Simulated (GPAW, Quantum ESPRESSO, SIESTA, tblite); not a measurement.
# Twisted graphene bilayer, 50.57° (148 atoms) in GPAW

Wanted: GPAW inputs and outputs for twisted graphene bilayer, 50.57° (148 atoms), checked against a plane-wave reference.

Main program and level: GPAW 26.7.0; the method is named at each step.

## 1. Starting point

The cell holds 148 atoms: 148 C. Its edges and angles: a = 14.964 Å, b = 14.964 Å, c = 15.530 Å, α = 90.0°, β = 90.0°, γ = 120.0°. It derives from C (graphene). Graphene (a = 2.46 Å) under graphene (a = 2.46 Å), bilayer, commensurate cell of 37 unit cells a layer, twist 50.57 deg; facing planes 3.53 Å apart as built; 12 Å of vacuum; minimised with a classical potential. Then every atom was moved at random, 0.05 Å r.m.s. a Cartesian component. Regions: layer 1, 74 atoms (74 C); layer 2, 74 atoms (74 C). Vacuum lies along c.

The yardstick, on the same geometry:

* method: Kohn-Sham DFT, PBE, SSSP efficiency 1.3.0 pseudopotentials, plane waves (Quantum ESPRESSO 7.5); sssp-pbe-1.3.0-efficiency, cutoffs 45/360 Ry, Γ point
* r.m.s. force component: 3.502 eV/Å
* longest force: 19.08 eV/Å
* time: 4.2 min on 8 MPI ranks of Arm Neoverse V2, shared host
* CPU time: 34 min

## 2. PBE, LCAO dzp, h 0.2 Å

Method: Kohn-Sham DFT, PBE, PAW, atomic orbitals (dzp).

Input file run.py:

```python
import numpy as np
from ase.io import read
from gpaw import GPAW, FermiDirac
from ase.parallel import parprint as print

atoms = read("structure.xyz")
atoms.calc = GPAW(
    mode="lcao",
    basis="dzp",
    h=0.2,
    xc="PBE",
    kpts={"size": (1, 1, 1), "gamma": True},
    occupations=FermiDirac(0.05),
    maxiter=200,
    symmetry={"point_group": False},
    txt="gpaw.txt",
)
energy = atoms.get_potential_energy(force_consistent=True)
forces = atoms.get_forces()
print(f"energy {energy:.6f} eV")
print("forces (eV/A)")
for i, (a, f) in enumerate(zip(atoms, forces)):
    print(f"{i:4d} {a.symbol:2s} {f[0]:10.5f} {f[1]:10.5f} {f[2]:10.5f}")
print(f"Fermi level {atoms.calc.get_fermi_level():.4f} eV")
for k in range(len(atoms.calc.get_ibz_k_points())):
    for s in range(atoms.calc.get_number_of_spins()):
        e = atoms.calc.get_eigenvalues(kpt=k, spin=s)
        n = np.searchsorted(e, atoms.calc.get_fermi_level())
        print(f"k {k} spin {s} levels about the Fermi level:", np.round(e[max(n - 6, 0):n], 4).tolist(), "|", np.round(e[n:n + 6], 4).tolist())
```

Input file structure.xyz:

```xyz
148
Lattice="14.96360 0.00000 0.00000 -7.48180 12.95886 0.00000 0.00000 0.00000 15.53000" Properties=species:S:1:pos:R:3 pbc="T T T"
C -4.36930 10.69248 6.09910
C -3.62605 9.52593 5.97439
C 2.90571 0.19659 6.10748
C -3.82612 12.09204 6.05934
C -2.05435 7.30750 6.09879
C -1.25799 6.07278 6.04008
C -2.25846 9.69634 6.05872
C -1.45618 8.53250 6.05592
C -2.37839 12.07286 6.14553
C -1.64989 11.00155 6.16758
C 0.64860 1.23278 6.03232
C 1.41024 0.07814 5.98573
C 0.41090 3.77310 6.14771
C 1.17562 2.64322 6.08698
C 0.26276 6.30967 6.01058
C 1.02546 4.97568 6.11634
C -0.03569 8.63384 6.03014
C 0.80437 7.47273 6.11245
C -0.19243 11.07516 6.14708
C 0.65728 9.89111 6.08807
C 7.12589 0.63667 6.04381
C 0.35995 12.32297 6.06742
C 2.65881 2.64244 6.07394
C 3.47133 1.57359 6.03108
C 2.34083 5.14091 6.05670
C 3.21336 3.99690 6.03791
C 2.21117 7.44849 6.19057
C 2.98217 6.51973 6.12721
C 1.89155 10.00372 5.99334
C 2.73437 8.89535 6.02067
C 1.81306 12.47407 6.01058
C 2.57269 11.41779 6.09444
C 4.80219 1.61947 6.04474
C 5.64951 0.44345 6.02828
C 4.59622 4.07971 6.14631
C 5.42303 2.96641 6.07285
C 4.42242 6.59541 6.10065
C 5.26173 5.40579 6.05856
C 4.30989 9.00109 6.04567
C 5.06361 7.78063 6.12674
C 4.07608 11.41131 6.00576
C 4.93268 10.29465 6.05608
C 11.29116 0.93654 6.01943
C 4.60206 12.75748 6.09009
C 6.85348 3.12283 5.95560
C 7.70281 1.89199 6.02983
C 6.62401 5.48717 6.00669
C 7.54944 4.34536 6.02052
C 6.48425 7.87549 6.08854
C 7.23954 6.74198 5.97625
C 6.27439 10.37175 6.05390
C 7.09671 9.16334 6.13451
C 6.02135 12.87955 6.03216
C 6.95022 11.71312 5.99008
C 9.09241 1.94085 6.10795
C 9.88503 0.84660 6.07114
[... 88 atom lines left out ...]
C 10.47108 6.64245 9.52734
C 9.92147 7.82715 9.44224
C 8.84147 10.37136 9.44799
C 8.04039 11.56293 9.52610
```

Command:

```sh
OMP_NUM_THREADS=1 mpirun -np 2 gpaw python run.py > output.txt
```

Output:

```text
energy -1287.842712 eV
forces (eV/A)
   0 C    -3.93437    2.66631   -1.09027
   1 C     0.33227   -0.53930    1.24580
   2 C    -5.13894    4.97478   -1.32099
   3 C     3.41204   -7.43681    0.84442
   4 C    -0.20249   -4.64167   -0.51859
   5 C     2.57933    4.17873    0.08424
   6 C     1.45413    0.42507    0.06350
   7 C     2.00381    1.58179   -0.09659
   8 C    -3.83605    7.40244   -1.03119
   9 C     4.14570   -6.08800   -0.43434
  10 C     0.56893    4.39433    0.17042
  11 C     3.19510    1.35434    1.07949
  12 C    -3.87928   -1.44918   -0.45308
  13 C     3.47324   -5.42685   -0.16925
  14 C    -6.31825  -10.20215    0.75986
  15 C    -2.65794    6.14146   -0.74121
  16 C     1.23673    0.18145    0.80455
  17 C     0.52929    3.90574   -0.24444
  18 C    -1.65232   -1.13822   -0.23396
  19 C   -12.27207   -0.03341    0.17179
  20 C    -3.73637   -3.36720   -0.10639
  21 C     2.22639    3.45977   -0.07631
  22 C    -3.89697    5.55214   -0.38911
  23 C    -2.72638   -5.24832    0.64583
[...]
140 C    -0.99316   -1.22360    1.25435
 141 C    -2.09267    4.31657    0.29974
 142 C    -8.39605    0.37593   -0.21816
 143 C     3.09751   -1.42237   -0.47710
 144 C     4.62877   -7.76866   -1.71187
 145 C    -2.73784    4.86020    0.63893
 146 C    -7.84448   -0.15929    1.45883
 147 C     5.80747    5.42616    0.12243
Fermi level 0.3202 eV
k 0 spin 0 levels about the Fermi level: [-1.0965, -1.0169, -0.9778, -0.8747, -0.8147, -0.7088] | [1.3466, 1.4531, 1.5636, 1.5996, 1.6975, 1.7316]
```

gpaw.txt:

```text
Input parameters:
  mode=LCAO(),
  basis={'default': 'dzp'},
  h=0.2,
  kpts=MonkhorstPack(size=(1, 1, 1), gamma=True),
  maxiter=200,
  occupations=Occupations(name='fermi-dirac', width=0.05, fixmagmom=False),
  symmetry=Symmetry(point_group=False),
  xc=XC(name='PBE')
Unit cell  # Å
| periodic |         x |         y |         z |   lengths |     angles |
|----------|-----------|-----------|-----------|-----------|------------|
|      yes | 14.963600 |  0.000000 |  0.000000 | 14.963600 |  90.000000 |
|      yes | -7.481800 | 12.958860 |  0.000000 | 14.963602 |  90.000000 |
|      yes |  0.000000 |  0.000000 | 15.530000 | 15.530000 | 119.999996 |
Number of symmetries: 1
Symmetry operations  # r_c * U_cc + t_c -> r_c
|   | kind |            matrix            |
|---|------|------------------------------|
| 0 |  E   |  1, 0, 0,  0, 1, 0,  0, 0, 1 |
BZ-sampling:
  Number of BZ points: 1
  Number of IBZ points: 1
  Monkhorst-Pack size: [1, 1, 1]
  Monkhorst-Pack shift: [0, 0, 0]
K-points  # in reciprocal-cell coordinates
|   |                                coordinates |     weight |
|---|--------------------------------------------|------------|
| 0 | (  0.00000000,   0.00000000,   0.00000000) | 1.00000000 |
basis functions: 1924
Spin-components: 1 (collinear spins)
Bands:           360
Projectors:      740
Spin-degeneracy: 2
Datatype:        <class 'float'>
Parallelization:
  kpt:    1
  domain: 2
  band:   1
Density:
  Valence electrons: 592.0
  Components: 1
  Grid points: [64 64 76]
  Charge: 0.0  # |e|
Potential:
  Grid points: [64 64 76]
species:
  C:
    name:    Carbon
    Z:       6.0
    valence: 4
    core:    2
    LCAO basis set for C:
      Name: dzp
      Number of radial functions: 5
      Number of spherical harmonics: 13
        l=0, rc=5.5469 Bohr: 2s-sz confined orbital
        l=1, rc=6.6719 Bohr: 2p-sz confined orbital
        l=0, rc=3.0312 Bohr: 2s-dz split-valence wave
        l=1, rc=3.7500 Bohr: 2p-dz split-valence wave
        l=2, rc=6.6719 Bohr: d-type Gaussian polarization
      Number of RI-basis functions 0
Reference energy: -152088.961091  # eV
eigensolver:
density mixing:
  MSR1-Mixer
occupation numbers:
  Fermi-Dirac:
    width: 0.0500  # eV
FastPoissonSolver using
    Stencil: 8*3+1=25 point O(h^6) finite-difference Laplacian
xc functional:
  name: PBE with 2 nearest neighbor stencil
interpolation: tri-quintic # 5. degree polynomial
convergence criteria:
- Maximum [total energy] change in last 3 cyles: 0.0005 eV / valence electron
- Maximum integral of absolute [dens]ity change: 0.0001 electrons / valence electron
- Maximum integral of absolute [eigenst]ate change: 4e-08 eV^2 / valence electron
maximum number of iterations: 200
SCF iterations
|iter     |      energy | eigst |  dens |
|---------|-------------|-------|-------|
|iter:   1|-1312.893133 |      c|       |
|iter:   2|-1309.044525 |      c| -0.90 |
|iter:   3|-1287.698958 |      c| -0.93 |
|iter:   4|-1288.356684 |      c| -1.59 |
|iter:   5|-1287.888286 |      c| -2.02 |
|iter:   6|-1287.869646 |      c| -2.25 |
|iter:   7|-1287.843545c|      c| -2.68 |
|iter:   8|-1287.843104c|      c| -3.48 |
|iter:   9|-1287.842754c|      c| -3.73 |
|iter:  10|-1287.842712c|      c| -4.10c|
Converged in 10 steps
Energy contributions relative to reference atoms: (reference = -152088.961091)
Energy contributions:
  Kinetic:        1207.259177
  Coulomb:       -1211.114646
  Zero:             32.398577
  External:          0.000000
  Xc:            -1316.385819
  Entropy:          -0.000000
  Spinorbit:         0.000000
  ----------------------------
  Free energy:   -1287.842712
  Extrapolated:  -1287.842712
dipole moment: (2.962248, -3.593853, -0.006363)  # |e|*Ang
Fermi level: 0.320
Eigenvalues  # (at kpt = [0.000, 0.000, 0.000])
| band index |      eig [eV] | occ [0-2] |
|------------|---------------|-----------|
|          0 |       -19.495 |     2.000 |
|        ... |               |           |
|        288 |        -1.395 |     2.000 |
|        289 |        -1.358 |     2.000 |
[...]
|        303 |         1.850 |     0.000 |
|        ... |               |           |
|        359 |         7.088 |     0.000 |
Gap: 2.055 eV
Transition (v -> c):
  (s=0, k=0, n=295, [0.00, 0.00, 0.00]) -> (s=0, k=0, n=296, [0.00, 0.00, 0.00])
No difference between direct/indirect transitions
```

Banners, paths, timers and routine set-up lines are dropped from the logs unmarked, and long logs keep their key lines alone; longer cuts are marked.

Against the reference:

- r.m.s. force component: 3.725 eV/Å
- r.m.s. difference of force components: 250.9 meV/Å
- longest difference of force vectors: 1209 meV/Å
- force difference over r.m.s. force: 7.167 %
- slope of forces against the reference's: 1.063
- correlation of force components: 0.9995

Local excerpt of 10 atoms (numbers count through the whole input) about C30, picked at random; x, y, z are measured from there.

| atom | x | y | z | distance (Å) | bonds | Fx | Fy | Fz (eV/Å) |
| --- | --- | --- | --- | --- | --- | --- | --- | --- |
| C30 | 0.00 | 0.00 | 0.00 | 0.00 | 3 | 5.02 | -3.04 | 0.91 |
| C29 | -0.84 | 1.11 | -0.03 | 1.39 | 3 | 11.86 | 3.65 | 0.29 |
| C27 | -0.52 | -1.45 | 0.17 | 1.55 | 3 | -5.90 | 15.94 | -0.78 |
| C39 | 1.58 | 0.11 | 0.03 | 1.58 | 3 | -4.20 | -0.28 | 0.29 |
| C20 | -2.08 | 1.00 | 0.07 | 2.30 | 3 | -12.27 | -0.03 | 0.17 |
| C28 | 0.25 | -2.38 | 0.11 | 2.39 | 3 | 7.22 | -13.17 | -0.71 |
| C18 | -1.93 | -1.42 | 0.09 | 2.40 | 3 | 0.53 | 3.91 | -0.24 |
| C32 | -0.16 | 2.52 | 0.07 | 2.53 | 3 | 4.36 | -8.14 | -1.44 |
| C40 | 2.33 | -1.11 | 0.11 | 2.58 | 3 | 0.32 | 3.80 | -0.58 |
| C42 | 2.20 | 1.40 | 0.04 | 2.61 | 3 | -3.69 | -1.48 | -0.44 |

Atoms are counted from 1 here, from 0 in the log.

Forces lie 7.2 % from the reference's.

## 3. PBE, LCAO dzp, h 0.2 Å, other mixer settings

Method: Kohn-Sham DFT, PBE, PAW, atomic orbitals (dzp).

run.py: that of step 2 with these lines changed.

```diff
@@ -2,3 +2,3 @@
 from ase.io import read
-from gpaw import GPAW, FermiDirac
+from gpaw import GPAW, FermiDirac, Mixer
 from ase.parallel import parprint as print
@@ -13,2 +13,3 @@
     occupations=FermiDirac(0.05),
+    mixer=Mixer(0.03, 7, 100),
     maxiter=200,
```

structure.xyz is that of step 2.

Command:

```sh
OMP_NUM_THREADS=1 mpirun -np 4 gpaw python run.py > output.txt
```

Output:

```text
energy -1287.842709 eV
forces (eV/A)
   0 C    -3.93484    2.66728   -1.09063
   1 C     0.33380   -0.53911    1.24576
   2 C    -5.13783    4.97529   -1.31960
   3 C     3.41162   -7.43659    0.84407
   4 C    -0.19992   -4.64164   -0.51843
   5 C     2.57962    4.18046    0.08488
[...]
145 C    -2.73668    4.85898    0.63858
 146 C    -7.84498   -0.15774    1.45826
 147 C     5.80798    5.42682    0.12061
Fermi level 0.3208 eV
k 0 spin 0 levels about the Fermi level: [-1.0966, -1.0169, -0.9779, -0.8748, -0.8147, -0.7087] | [1.3466, 1.4531, 1.5636, 1.5995, 1.6975, 1.7316]
```

gpaw.txt:

```text
Input parameters:
  mode=LCAO(),
  basis={'default': 'dzp'},
  h=0.2,
  kpts=MonkhorstPack(size=(1, 1, 1), gamma=True),
  maxiter=200,
[... lines left out ...]
  occupations=Occupations(name='fermi-dirac', width=0.05, fixmagmom=False),
[... lines left out ...]
  Fermi-Dirac:
[... lines left out ...]
convergence criteria:
- Maximum [total energy] change in last 3 cyles: 0.0005 eV / valence electron
[... lines left out ...]
Converged in 15 steps
[... lines left out ...]
  Free energy:   -1287.842709
[... lines left out ...]
Fermi level: 0.321
[... lines left out ...]
|        ... |               |           |
|        288 |        -1.395 |     2.000 |
|        289 |        -1.358 |     2.000 |
[...]
|        303 |         1.850 |     0.000 |
|        ... |               |           |
|        359 |         7.088 |     0.000 |
Gap: 2.055 eV
Transition (v -> c):
  (s=0, k=0, n=295, [0.00, 0.00, 0.00]) -> (s=0, k=0, n=296, [0.00, 0.00, 0.00])
No difference between direct/indirect transitions
```

Hardware: 4 MPI ranks.

Compared with the plane-wave run:

```
r.m.s. force component                          : 3.725 eV/Å
r.m.s. difference of force components           : 250.6 meV/Å
longest difference of force vectors             : 1208 meV/Å
force difference over r.m.s. force              : 7.157 %
slope of forces against the reference's         : 1.063
correlation of force components                 : 0.9995
energy less the same-level run's                : 0 meV/atom
r.m.s. force difference from the same-level run : 0.944 meV/Å
```

Against the first run (7.2 %), the force difference from the reference is 7.2 %: another solver or mixer reaches the same state.

## 4. revPBE, LCAO dzp, h 0.2 Å

Method: Kohn-Sham DFT, revPBE, PAW, atomic orbitals (dzp).

run.py: that of step 3 with these lines changed.

```diff
@@ -2,3 +2,3 @@
 from ase.io import read
-from gpaw import GPAW, FermiDirac, Mixer
+from gpaw import GPAW, FermiDirac
 from ase.parallel import parprint as print
@@ -10,6 +10,5 @@
     h=0.2,
-    xc="PBE",
+    xc="revPBE",
     kpts={"size": (1, 1, 1), "gamma": True},
     occupations=FermiDirac(0.05),
-    mixer=Mixer(0.03, 7, 100),
     maxiter=200,
```

structure.xyz is that of step 3.

Command:

```sh
OMP_NUM_THREADS=1 mpirun -np 2 gpaw python run.py > output.txt
```

Output:

```text
energy -1235.831599 eV
forces (eV/A)
   0 C    -3.95004    2.68831   -1.10202
   1 C     0.32285   -0.55092    1.19021
   2 C    -5.16831    5.00511   -1.33033
   3 C     3.42080   -7.47321    0.80513
   4 C    -0.19875   -4.66990   -0.53815
   5 C     2.60142    4.19917    0.04837
   6 C     1.46754    0.43737    0.03587
   7 C     2.01823    1.59016   -0.12706
   8 C    -3.85340    7.43579   -1.04568
   9 C     4.17227   -6.12065   -0.44829
  10 C     0.58674    4.42142    0.14012
  11 C     3.22580    1.35801    1.03377
[...]
143 C     3.11480   -1.42796   -0.44511
 144 C     4.65849   -7.81854   -1.65904
 145 C    -2.76085    4.89201    0.65226
 146 C    -7.88019   -0.16357    1.47027
 147 C     5.84163    5.44613    0.15483
Fermi level 0.4285 eV
k 0 spin 0 levels about the Fermi level: [-0.9964, -0.9172, -0.8782, -0.7749, -0.7142, -0.6065] | [1.4602, 1.5676, 1.679, 1.715, 1.8131, 1.8462]
```

gpaw.txt:

```text
Input parameters:
  mode=LCAO(),
  basis={'default': 'dzp'},
  h=0.2,
  kpts=MonkhorstPack(size=(1, 1, 1), gamma=True),
  maxiter=200,
  occupations=Occupations(name='fermi-dirac', width=0.05, fixmagmom=False),
  symmetry=Symmetry(point_group=False),
  xc=XC(name='revPBE')
[... lines left out ...]
  Fermi-Dirac:
[... lines left out ...]
convergence criteria:
- Maximum [total energy] change in last 3 cyles: 0.0005 eV / valence electron
[... lines left out ...]
Converged in 10 steps
[... lines left out ...]
  Free energy:   -1235.831599
[... lines left out ...]
dipole moment: (2.964099, -3.600420, -0.005899)  # |e|*Ang
Fermi level: 0.428
Eigenvalues  # (at kpt = [0.000, 0.000, 0.000])
| band index |      eig [eV] | occ [0-2] |
|------------|---------------|-----------|
|          0 |       -19.454 |     2.000 |
|        ... |               |           |
|        288 |        -1.286 |     2.000 |
|        289 |        -1.248 |     2.000 |
[...]
|        303 |         1.966 |     0.000 |
|        ... |               |           |
|        359 |         7.218 |     0.000 |
Gap: 2.067 eV
Transition (v -> c):
  (s=0, k=0, n=295, [0.00, 0.00, 0.00]) -> (s=0, k=0, n=296, [0.00, 0.00, 0.00])
No difference between direct/indirect transitions
```

Compared with the plane-wave run:

```yaml
r_m_s_force_component: 3.745 eV/Å
r_m_s_difference_of_force_components: 272.2 meV/Å
longest_difference_of_force_vectors: 1300 meV/Å
force_difference_over_r_m_s_force: 7.775 %
slope_of_forces_against_the_reference_s: 1.069
correlation_of_force_components: 0.9994
```

Against the first run (7.2 %), the force difference from the reference is 7.8 %; the model has changed, so this is no error of the program alone.

(Continued in part 2 of 2.)

[Also dropped from logs without a mark: logging warnings of Python, and SIESTA's first energy breakdown and zero terms.]

[Logs are printed without paths, hosts, clocks, repeated set-up lines and the standing remarks that a program may print on its own settings, such as how far it seeks lower states.]

[Hosts, paths, dates, database ids (printed as entryN), source tags and the programs' standing remarks are cut or masked in the printed files.]
